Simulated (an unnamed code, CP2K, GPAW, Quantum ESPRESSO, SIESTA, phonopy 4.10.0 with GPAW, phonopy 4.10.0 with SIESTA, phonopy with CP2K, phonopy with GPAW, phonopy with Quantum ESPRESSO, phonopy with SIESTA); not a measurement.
# LaInSe3 (Pm-3m): frozen phonons in the unit cell, part 2 of 3

Is this structure of LaInSe3 (Pm-3m) stable at the zone centre, and do the programs agree?

Quantum ESPRESSO 7.5; DFT PBEsol, plane waves, GBRV ultrasoft pseudopotentials (first level; the others are named where they enter).

So far, highest optical zone-centre mode (no LO-TO term) (cm⁻¹): step 5 (from forces to phonons, Quantum ESPRESSO PBEsol (own cell)) 265.

The structure was built from a prototype and need not be the compound's stable phase.

## Step 7: Displaced cells, GPAW LDA (own cell)

Level of this step: DFT LDA, scalar-relativistic, plane waves, GPAW PAW setups (GPAW).

Input file forces.py:

```python
import os
import numpy as np
from ase.io import read, write
from gpaw import GPAW, PW, FermiDirac
from glob import glob
from ase.parallel import parprint, world

def calculator(label):
    return GPAW(mode=PW(500), xc='LDA', kpts={'size': (8, 8, 8), 'gamma': True}, occupations=FermiDirac(0.1),
                convergence={'forces': 1e-4, 'density': 1e-7}, maxiter=200, txt=label + '.txt')

forces = []
for name in sorted(glob('POSCAR-*')):
    atoms = read(name, format='vasp')
    atoms.calc = calculator(name.replace('POSCAR', 'disp'))
    forces.append(atoms.get_forces())
    parprint(name, 'energy', round(atoms.get_potential_energy(), 6), 'eV  largest force', round(float(abs(forces[-1]).max()), 5), 'eV/A', flush=True)
if world.rank == 0:
    np.save('forces.npy', np.array(forces))
```

Input file POSCAR:

```
La In Se
 1.0000000000000000
     5.0974690999999996    0.0000000000000000    0.0000000000000000
     0.0000000000000000    5.0974690999999996    0.0000000000000000
     0.0000000000000000    0.0000000000000000    5.0974690999999996
 La  In  Se 
   1   1   3
Direct
  0.0000000000000000  0.0000000000000000  0.0000000000000000
  0.5000000000000000  0.5000000000000000  0.5000000000000000
  0.5000000000000000  0.5000000000000000  0.0000000000000000
  0.5000000000000000  0.0000000000000000  0.5000000000000000
  0.0000000000000000  0.5000000000000000  0.5000000000000000
```

Input file displace.py:

```python
import phonopy
from phonopy.interface.calculator import read_crystal_structure, write_supercells_with_displacements

cell, info = read_crystal_structure('POSCAR', interface_mode='vasp')
ph = phonopy.Phonopy(cell, supercell_matrix=[1, 1, 1], primitive_matrix='P')
ph.generate_displacements(distance=0.02)
write_supercells_with_displacements('vasp', ph.supercell, ph.supercells_with_displacements)
ph.save('phonopy_disp.yaml')
print(len(ph.supercells_with_displacements), 'displaced supercells of', len(ph.supercell), 'atoms')
```

Started as:

```bash
python displace.py
mpirun -n 4 gpaw python forces.py
```

Output:

```text
POSCAR-001 energy -25.123306 eV  largest force 0.04648 eV/A
POSCAR-002 energy -25.121026 eV  largest force 0.23444 eV/A
POSCAR-003 energy -25.121545 eV  largest force 0.20957 eV/A
```

Numbers from this step:

- net force left over, by displaced cell: 0, 5.00e-5, 2.00e-5 eV/Å

The largest force components lie between 0.046 and 0.23 eV/Å.

## Step 8: From forces to phonons, GPAW LDA (own cell)

Input file phonons.py:

```python
import numpy as np
import phonopy

ph = phonopy.load('phonopy_disp.yaml', produce_fc=False, is_nac=False)
f = np.load('forces.npy')
ph.forces = f - f.mean(axis=1, keepdims=True)
ph.produce_force_constants()
ph.symmetrize_force_constants()
ph.run_qpoints([[0, 0, 0]])
print('THz', np.round(ph.qpoints.frequencies[0], 3))
ph.set_irreps([0, 0, 0], degeneracy_tolerance=0.05)
ph.show_irreps()
```

Started as:

```bash
python phonons.py
```

Output:

```text
THz [-3.074 -3.074 -3.074 -2.668 -2.668 -2.668 -0.435 -0.435 -0.435 -0.
 -0.     0.     8.153  8.153  8.153]

-------------------------------
  Irreducible representations
-------------------------------
q-point: [0. 0. 0.]
Point group: m-3m
Point group at q-point: m-3m

Original rotation matrices:

     1         2         3         4         5         6
 --------  --------  --------  --------  --------  --------
  1  0  0  -1  0  0   0 -1  0   0  1  0  -1  0  0   1  0  0
  0  1  0   0 -1  0   1  0  0  -1  0  0   0 -1  0   0  1  0
  0  0  1   0  0 -1   0  0  1   0  0 -1   0  0  1   0  0 -1

     7         8         9        10        11        12
 --------  --------  --------  --------  --------  --------
  0  1  0   0 -1  0   1  0  0  -1  0  0   0 -1  0   0  1  0
 -1  0  0   1  0  0   0 -1  0   0  1  0  -1  0  0   1  0  0
  0  0  1   0  0 -1   0  0 -1   0  0  1   0  0 -1   0  0  1

    13        14        15        16        17        18
 --------  --------  --------  --------  --------  --------
 -1  0  0   1  0  0   0  1  0   0 -1  0   0  0  1   0  0 -1
  0  1  0   0 -1  0   1  0  0  -1  0  0   1  0  0  -1  0  0
  0  0 -1   0  0  1   0  0 -1   0  0  1   0  1  0   0 -1  0

    19        20        21        22        23        24
 --------  --------  --------  --------  --------  --------
  0  0  1   0  0 -1   0  0  1   0  0 -1   0  0  1   0  0 -1
  0 -1  0   0  1  0  -1  0  0   1  0  0   0  1  0   0 -1  0
  1  0  0  -1  0  0   0 -1  0   0  1  0  -1  0  0   1  0  0

    25        26        27        28        29        30
 --------  --------  --------  --------  --------  --------
  0  0 -1   0  0  1   0  0 -1   0  0  1   0  0 -1   0  0  1
  1  0  0  -1  0  0   0 -1  0   0  1  0  -1  0  0   1  0  0
  0 -1  0   0  1  0  -1  0  0   1  0  0   0  1  0   0 -1  0

    31        32        33        34        35        36
 --------  --------  --------  --------  --------  --------
  0  0 -1   0  0  1   0  1  0   0 -1  0   1  0  0  -1  0  0
[...]
37        38        39        40        41        42
 --------  --------  --------  --------  --------  --------
[...]
43        44        45        46        47        48
 --------  --------  --------  --------  --------  --------
[...]
Transformation matrix:

 1.000  0.000  0.000
 0.000  1.000  0.000
 0.000  0.000  1.000

Rotation matrices after transformation matrix:

     E         i        C4        S4       C4^2       sgh
 --------  --------  --------  --------  --------  --------
[...]
C4        S4       C4^2       sgh       C2        sgd
 --------  --------  --------  --------  --------  --------
[...]
C4^2       sgh       C2        sgd       C3        S6
 --------  --------  --------  --------  --------  --------
[...]
C2        sgd       C3        S6        C4        S4
 --------  --------  --------  --------  --------  --------
[...]
C3        S6        C2        sgd       C3        S6
 --------  --------  --------  --------  --------  --------
[...]
C4        S4        C3        S6        C4        S4
 --------  --------  --------  --------  --------  --------
[...]
0  1  0   0 -1  0   0  0  1   0  0 -1   0  0  1   0  0 -1
  1  0  0  -1  0  0   1  0  0  -1  0  0   0 -1  0   0  1  0

    C3        S6        C2        sgd       C3        S6
 --------  --------  --------  --------  --------  --------
  0 -1  0   0  1  0  -1  0  0   1  0  0   0 -1  0   0  1  0
  0  0  1   0  0 -1   0  0  1   0  0 -1   0  0 -1   0  0  1
 -1  0  0   1  0  0   0  1  0   0 -1  0   1  0  0  -1  0  0

    C2        sgd       C3        S6        C4        S4
 --------  --------  --------  --------  --------  --------
 -1  0  0   1  0  0   0  1  0   0 -1  0   1  0  0  -1  0  0
  0  0 -1   0  0  1   0  0 -1   0  0  1   0  0 -1   0  0  1
  0 -1  0   0  1  0  -1  0  0   1  0  0   0  1  0   0 -1  0

Character table:

  1 (  -3.074): T1u
    ( 3,   0.0) ( 3, 180.0) ( 1,   0.0) ( 1, 180.0) ( 1, 180.0) ( 1,   0.0)
    ( 1,   0.0) ( 1, 180.0) ( 1, 180.0) ( 1,   0.0) ( 1, 180.0) ( 1,   0.0)
    ( 1, 180.0) ( 1,   0.0) ( 1, 180.0) ( 1,   0.0) ( 0,   0.0) ( 0,   0.0)
    ( 1, 180.0) ( 1,   0.0) ( 0,   0.0) ( 0,   0.0) ( 1,   0.0) ( 1, 180.0)
    ( 0,   0.0) ( 0,   0.0) ( 1, 180.0) ( 1,   0.0) ( 0,   0.0) ( 0,   0.0)
    ( 1,   0.0) ( 1, 180.0) ( 0,   0.0) ( 0,   0.0) ( 1,   0.0) ( 1, 180.0)
    ( 0,   0.0) ( 0,   0.0) ( 1, 180.0) ( 1,   0.0) ( 0,   0.0) ( 0,   0.0)
    ( 1, 180.0) ( 1,   0.0) ( 0,   0.0) ( 0,   0.0) ( 1,   0.0) ( 1, 180.0)

  4 (  -2.668): T2u
    ( 3,   0.0) ( 3, 180.0) ( 1, 180.0) ( 1,   0.0) ( 1, 180.0) ( 1,   0.0)
    ( 1, 180.0) ( 1,   0.0) ( 1, 180.0) ( 1,   0.0) ( 1,   0.0) ( 1, 180.0)
    ( 1, 180.0) ( 1,   0.0) ( 1,   0.0) ( 1, 180.0) ( 0,   0.0) ( 0,   0.0)
    ( 1,   0.0) ( 1, 180.0) ( 0,   0.0) ( 0,   0.0) ( 1, 180.0) ( 1,   0.0)
    ( 0,   0.0) ( 0,   0.0) ( 1,   0.0) ( 1, 180.0) ( 0,   0.0) ( 0,   0.0)
    ( 1, 180.0) ( 1,   0.0) ( 0,   0.0) ( 0,   0.0) ( 1, 180.0) ( 1,   0.0)
    ( 0,   0.0) ( 0,   0.0) ( 1,   0.0) ( 1, 180.0) ( 0,   0.0) ( 0,   0.0)
    ( 1,   0.0) ( 1, 180.0) ( 0,   0.0) ( 0,   0.0) ( 1, 180.0) ( 1,   0.0)

  7 (  -0.435): T1u
[...]
10 (  -0.000): T1u
[...]
13 (   8.153): T1u
    ( 3,   0.0) ( 3, 180.0) ( 1,   0.0) ( 1, 180.0) ( 1, 180.0) ( 1,   0.0)
    ( 1,   0.0) ( 1, 180.0) ( 1, 180.0) ( 1,   0.0) ( 1, 180.0) ( 1,   0.0)
    ( 1, 180.0) ( 1,   0.0) ( 1, 180.0) ( 1,   0.0) ( 0,   0.0) ( 0,   0.0)
    ( 1, 180.0) ( 1,   0.0) ( 0,   0.0) ( 0,   0.0) ( 1,   0.0) ( 1, 180.0)
    ( 0,   0.0) ( 0,   0.0) ( 1, 180.0) ( 1,   0.0) ( 0,   0.0) ( 0,   0.0)
    ( 1,   0.0) ( 1, 180.0) ( 0,   0.0) ( 0,   0.0) ( 1,   0.0) ( 1, 180.0)
    ( 0,   0.0) ( 0,   0.0) ( 1, 180.0) ( 1,   0.0) ( 0,   0.0) ( 0,   0.0)
    ( 1, 180.0) ( 1,   0.0) ( 0,   0.0) ( 0,   0.0) ( 1,   0.0) ( 1, 180.0)
```

Worked out from the results:

| Property | Result |
| --- | --- |
| highest optical zone-centre mode (no LO-TO term) | 272.0 cm⁻¹ |
| lowest optical zone-centre mode | -102.5 cm⁻¹ |

No LO-TO term; unit eigenvectors of the mass-weighted matrix. The modes at Γ (shares of kinetic energy by element, %) (negative means imaginary):

| mode | frequency (cm⁻¹) | symmetry | La % | In % | Se % |
| --- | --- | --- | --- | --- | --- |
| 1 | -102.5 | T1u | 43 | 2 | 55 |
| 2 | -102.5 | T1u | 43 | 2 | 55 |
| 3 | -102.5 | T1u | 43 | 2 | 55 |
| 4 | -89.0 | T2u | 0 | 0 | 100 |
| 5 | -89.0 | T2u | 0 | 0 | 100 |
| 6 | -89.0 | T2u | 0 | 0 | 100 |
| 7 | -14.5 | T1u | 29 | 45 | 26 |
| 8 | -14.5 | T1u | 29 | 45 | 26 |
| 9 | -14.5 | T1u | 29 | 45 | 26 |
| 10 | 0.0 | T1u | 28 | 23 | 48 |
| 11 | 0.0 | T1u | 28 | 23 | 48 |
| 12 | 0.0 | T1u | 28 | 23 | 48 |
| 13 | 272.0 | T1u | 0 | 30 | 70 |
| 14 | 272.0 | T1u | 0 | 30 | 70 |
| 15 | 272.0 | T1u | 0 | 30 | 70 |

The highest optical mode goes from 265 cm⁻¹ in the first level to 272 cm⁻¹, in a cell 2.7 % smaller, which alone would push it that way.

## Step 9: Side by side: Quantum ESPRESSO PBEsol GBRV ultrasoft 40 (own cell) and GPAW LDA 500 (own cell)

Both runs label their modes, so like is set beside like.

Worked out from the results:

```
root-mean-square difference : 3.99 cm⁻¹
largest difference          : 7.38 cm⁻¹
```

Optical modes, paired by symmetry label. Frequencies side by side, by row:

| q (reciprocal lattice) | mode | Quantum ESPRESSO PBEsol GBRV ultrasoft 40 (own cell) (cm⁻¹) | GPAW LDA 500 (own cell) (cm⁻¹) |
| --- | --- | --- | --- |
| 0 0 0 | 1 | -103.5 | -102.5 |
| 0 0 0 | 2 | -103.5 | -102.5 |
| 0 0 0 | 3 | -103.5 | -102.5 |
| 0 0 0 | 4 | -88.58 | -88.98 |
| 0 0 0 | 5 | -88.58 | -88.98 |
| 0 0 0 | 6 | -88.58 | -88.98 |
| 0 0 0 | 7 | -11.67 | -14.5 |
| 0 0 0 | 8 | -11.67 | -14.5 |
| 0 0 0 | 9 | -11.67 | -14.5 |
| 0 0 0 | 13 | 264.6 | 272 |
| 0 0 0 | 14 | 264.6 | 272 |
| 0 0 0 | 15 | 264.6 | 272 |

The largest difference on the solved modes is 7.4 cm⁻¹, 2.8 % of the first level's highest frequency, on a mode that goes from 265 to 272 cm⁻¹.

## Step 10: Displaced cells, SIESTA PBEsol SZP

Strictly confined atomic orbitals (SZP) keep the basis small; forces then carry an error of the basis and a ripple from the real-space grid.

This step: DFT PBEsol, numerical atomic orbitals (SZP), PseudoDojo norm-conserving pseudopotentials converted to PSML (SIESTA 5.4.2).

Input file forces.py:

```python
import os
import numpy as np
from ase.io import read, write
from ase.units import Rydberg
from ase.calculators.siesta import Siesta
from ase.calculators.siesta.parameters import Species
from glob import glob

def calculator(label):
    return Siesta(label='siesta', directory=label, command='mpirun -n 4 siesta < PREFIX.fdf > PREFIX.out', xc='PBEsol', basis_set='SZP',
                  energy_shift=0.005 * Rydberg, mesh_cutoff=800 * Rydberg, spin='non-polarized', pseudo_path=os.path.abspath('pseudo'), symlink_pseudos=True,
                  species=[Species(symbol=e, basis_set='SZP', pseudopotential=e + '.psml') for e in ['La', 'In', 'Se']],
                  fdf_arguments={'kgrid.MonkhorstPack': ['8 0 0 0.0', '0 8 0 0.0', '0 0 8 0.0'], 'SCF.DM.Tolerance': 1e-6, 'MaxSCFIterations': 200, 'SCF.MustConverge': True,
                                 'ElectronicTemperature': '0.1 eV', 'SCF.Mixer.Weight': 0.2, 'SCF.Mixer.History': 8, 'Diag.ParallelOverK': True,
                                 'Grid.CellSampling': ['0.5 0.5 0.0', '0.5 0.0 0.5', '0.0 0.5 0.5']})

forces = []
for name in sorted(glob('POSCAR-*')):
    atoms = read(name, format='vasp')
    atoms.calc = calculator(name.replace('POSCAR', 'disp'))
    forces.append(atoms.get_forces())
    print(name, 'energy', round(atoms.get_potential_energy(), 6), 'eV  largest force', round(float(abs(forces[-1]).max()), 5), 'eV/A', flush=True)
np.save('forces.npy', np.array(forces))
```

Input file POSCAR:

```
La In Se
 1.0000000000000000
     5.1444558999999987    0.0000000000000000    0.0000000000000000
     0.0000000000000000    5.1444558999999987    0.0000000000000000
     0.0000000000000000    0.0000000000000000    5.1444558999999987
 La  In  Se 
   1   1   3
Direct
  0.0000000000000000  0.0000000000000000  0.0000000000000000
  0.5000000000000000  0.5000000000000000  0.5000000000000000
  0.5000000000000000  0.5000000000000000  0.0000000000000000
  0.5000000000000000  0.0000000000000000  0.5000000000000000
  0.0000000000000000  0.5000000000000000  0.5000000000000000
```

displace.py is that of step 7.

Started as:

```bash
python displace.py
python forces.py
```

Output:

```text
POSCAR-001 energy -12645.690305 eV  largest force 0.03982 eV/A
POSCAR-002 energy -12645.687611 eV  largest force 0.29466 eV/A
POSCAR-003 energy -12645.688271 eV  largest force 0.25888 eV/A
```

Worked out from the results:

```yaml
net_force_left_over_by_displaced_cell: 1.00e-5, 2.40e-4, 5.00e-5 eV/Å
```

The largest force components lie between 0.040 and 0.29 eV/Å.

## Step 11: Force constants by phonopy, SIESTA PBEsol SZP

phonons.py is that of step 8.

Started as:

```bash
python phonons.py
```

Output:

```text
THz [-3.021 -3.021 -3.021 -2.564 -2.564 -2.564 -0.36  -0.36  -0.36  -0.
 -0.     0.     9.095  9.095  9.095]

-------------------------------
  Irreducible representations
-------------------------------
q-point: [0. 0. 0.]
Point group: m-3m
Point group at q-point: m-3m

Original rotation matrices:

     1         2         3         4         5         6
 --------  --------  --------  --------  --------  --------
  1  0  0  -1  0  0   0 -1  0   0  1  0  -1  0  0   1  0  0
  0  1  0   0 -1  0   1  0  0  -1  0  0   0 -1  0   0  1  0
  0  0  1   0  0 -1   0  0  1   0  0 -1   0  0  1   0  0 -1

     7         8         9        10        11        12
 --------  --------  --------  --------  --------  --------
[...]
13        14        15        16        17        18
 --------  --------  --------  --------  --------  --------
[...]
37        38        39        40        41        42
[...]
43        44        45        46        47        48
[...]
Transformation matrix:

 1.000  0.000  0.000
 0.000  1.000  0.000
[...]
C2        sgd       C3        S6        C4        S4
[...]
C3        S6        C2        sgd       C3        S6
[...]
C4        S4        C3        S6        C4        S4
[...]
C3        S6        C2        sgd       C3        S6
 --------  --------  --------  --------  --------  --------
[...]
C2        sgd       C3        S6        C4        S4
 --------  --------  --------  --------  --------  --------
[...]
0  0 -1   0  0  1   0  0 -1   0  0  1   0  0 -1   0  0  1
  0 -1  0   0  1  0  -1  0  0   1  0  0   0  1  0   0 -1  0

Character table:

  1 (  -3.021): T1u
    ( 3,   0.0) ( 3, 180.0) ( 1,   0.0) ( 1, 180.0) ( 1, 180.0) ( 1,   0.0)
    ( 1,   0.0) ( 1, 180.0) ( 1, 180.0) ( 1,   0.0) ( 1, 180.0) ( 1,   0.0)
    ( 1, 180.0) ( 1,   0.0) ( 1, 180.0) ( 1,   0.0) ( 0,   0.0) ( 0,   0.0)
[...]
4 (  -2.564): T2u
[...]
7 (  -0.360): T1u
[...]
10 (  -0.000): T1u
[...]
13 (   9.095): T1u
[...]
( 0,   0.0) ( 0,   0.0) ( 1, 180.0) ( 1,   0.0) ( 0,   0.0) ( 0,   0.0)
    ( 1, 180.0) ( 1,   0.0) ( 0,   0.0) ( 0,   0.0) ( 1,   0.0) ( 1, 180.0)
```

Worked out from the results:

| Item | Value |
| --- | --- |
| highest optical zone-centre mode (no LO-TO term) | 303.4 cm⁻¹ |
| lowest optical zone-centre mode | -100.8 cm⁻¹ |

No LO-TO term; unit eigenvectors of the mass-weighted matrix. Modes at Γ, with each element's share of the kinetic energy (negative means imaginary):

| mode | frequency (cm⁻¹) | symmetry | La % | In % | Se % |
| --- | --- | --- | --- | --- | --- |
| 1 | -100.8 | T1u | 38 | 4 | 59 |
| 2 | -100.8 | T1u | 38 | 4 | 59 |
| 3 | -100.8 | T1u | 38 | 4 | 59 |
| 4 | -85.5 | T2u | 0 | 0 | 100 |
| 5 | -85.5 | T2u | 0 | 0 | 100 |
| 6 | -85.5 | T2u | 0 | 0 | 100 |
| 7 | -12.0 | T1u | 34 | 43 | 23 |
| 8 | -12.0 | T1u | 34 | 43 | 23 |
| 9 | -12.0 | T1u | 34 | 43 | 23 |
| 10 | 0.0 | T1u | 28 | 23 | 48 |
| 11 | 0.0 | T1u | 28 | 23 | 48 |
| 12 | 0.0 | T1u | 28 | 23 | 48 |
| 13 | 303.4 | T1u | 0 | 30 | 70 |
| 14 | 303.4 | T1u | 0 | 30 | 70 |
| 15 | 303.4 | T1u | 0 | 30 | 70 |

Displacements in mode 2 (-100.8 cm⁻¹), the largest set to 1:
```
La1 -0.06  0.00  0.86
In2 -0.02  0.00  0.29
Se3  0.07  0.00  0.07
Se4  0.07  0.00 -1.00
Se5  0.00  0.00 -1.00
```

Displacements in mode 13 (303.4 cm⁻¹), the largest set to 1:
```
La1 -0.01  0.00  0.00
In2 -0.55  0.00  0.00
Se3 -0.09  0.00  0.00
Se4 -0.09  0.00  0.00
Se5  1.00  0.00  0.00
```

The highest optical mode goes from 265 cm⁻¹ in the first level to 303 cm⁻¹ in the same cell.

## Step 12: Side by side: Quantum ESPRESSO PBEsol GBRV ultrasoft 40 (own cell) and SIESTA PBEsol SZP

Worked out from the results:

- root-mean-square difference: 19.5 cm⁻¹
- largest difference: 38.78 cm⁻¹

Optical modes, paired by symmetry label. Frequencies side by side, by row:

| q (reciprocal lattice) | mode | Quantum ESPRESSO PBEsol GBRV ultrasoft 40 (own cell) (cm⁻¹) | SIESTA PBEsol SZP (cm⁻¹) |
| --- | --- | --- | --- |
| 0 0 0 | 1 | -103.5 | -100.8 |
| 0 0 0 | 2 | -103.5 | -100.8 |
| 0 0 0 | 3 | -103.5 | -100.8 |
| 0 0 0 | 4 | -88.58 | -85.52 |
| 0 0 0 | 5 | -88.58 | -85.52 |
| 0 0 0 | 6 | -88.58 | -85.52 |
| 0 0 0 | 7 | -11.67 | -12 |
| 0 0 0 | 8 | -11.67 | -12 |
| 0 0 0 | 9 | -11.67 | -12 |
| 0 0 0 | 13 | 264.6 | 303.4 |
| 0 0 0 | 14 | 264.6 | 303.4 |
| 0 0 0 | 15 | 264.6 | 303.4 |

The largest difference on the solved modes is 38.8 cm⁻¹, 15 % of the first level's highest frequency, on a mode that goes from 265 to 303 cm⁻¹.

## Step 13: Forces on displaced atoms, CP2K GFN1-xTB

Extended tight binding keeps a minimal basis and fitted matrix elements, to save cost against DFT; its parameters were fitted to molecules.

This step: GFN1-xTB tight binding, periodic (CP2K 2026.2).

Input file forces.py:

```python
import os
import numpy as np
from ase.io import read, write
from ase.calculators.cp2k import CP2K
from glob import glob

INP = '''&FORCE_EVAL
 &DFT
  &QS
   METHOD xTB
   EPS_DEFAULT 1E-12
   &XTB
    GFN_TYPE 1
    DO_EWALD T
    CHECK_ATOMIC_CHARGES F
   &END
  &END
  &POISSON
   &EWALD
    EWALD_TYPE SPME
    ALPHA 1.0
    GMAX 75
   &END
  &END
  &KPOINTS
   SCHEME MONKHORST-PACK 8 8 8
   GAMMA_CENTERED T
  &END
  &SCF
   EPS_SCF 1E-6
   SCF_GUESS ATOMIC
   ADDED_MOS 10
   &DIAGONALIZATION
   &END
   &MIXING
    METHOD BROYDEN_MIXING
    ALPHA 0.2
    NBUFFER 10
   &END
   &SMEAR
    METHOD FERMI_DIRAC
    ELECTRONIC_TEMPERATURE 1160
   &END
  &END
 &END
&END'''

def calculator(label):
    return CP2K(command='mpirun -n 4 cp2k.psmp -s', label=label, xc=None, basis_set=None, basis_set_file=None, potential_file=None,
                pseudo_potential=None, cutoff=None, max_scf=200, poisson_solver=None, stress_tensor=False, print_level='MEDIUM', inp=INP)

forces = []
for name in sorted(glob('POSCAR-*')):
    atoms = read(name, format='vasp')
    atoms.calc = calculator(name.replace('POSCAR', 'disp'))
    forces.append(atoms.get_forces())
    print(name, 'energy', round(atoms.get_potential_energy(), 6), 'eV  largest force', round(float(abs(forces[-1]).max()), 5), 'eV/A', flush=True)
    atoms.calc.close()
np.save('forces.npy', np.array(forces))
```

POSCAR is that of step 10.

Edit displace.py of step 10 so:

```diff
@@ -5,3 +5,3 @@
 ph = phonopy.Phonopy(cell, supercell_matrix=[1, 1, 1], primitive_matrix='P')
-ph.generate_displacements(distance=0.02)
+ph.generate_displacements(distance=0.03)
 write_supercells_with_displacements('vasp', ph.supercell, ph.supercells_with_displacements)
```

Started as:

```bash
python displace.py
python forces.py
```

Output:

```text
POSCAR-001 energy -354.544123 eV  largest force 0.02282 eV/A
POSCAR-002 energy -354.540219 eV  largest force 0.33073 eV/A
POSCAR-003 energy -354.540554 eV  largest force 0.34546 eV/A
```

Worked out from the results:

| Quantity | Value |
| --- | --- |
| net force left over, by displaced cell | 0, 0, 0 eV/Å |

The largest force components lie between 0.023 and 0.35 eV/Å.

(Part 2 of 3 ends here.)

[Host names and launcher messages were left out of these logs when they were recorded.]

[Logs are printed without paths, hosts, clocks, repeated set-up lines and the standing remarks that a program may print on its own settings, such as how far it seeks lower states.]

[Hosts, paths, dates, database ids (printed as entryN), source tags and the programs' standing remarks are cut or masked in the printed files.]
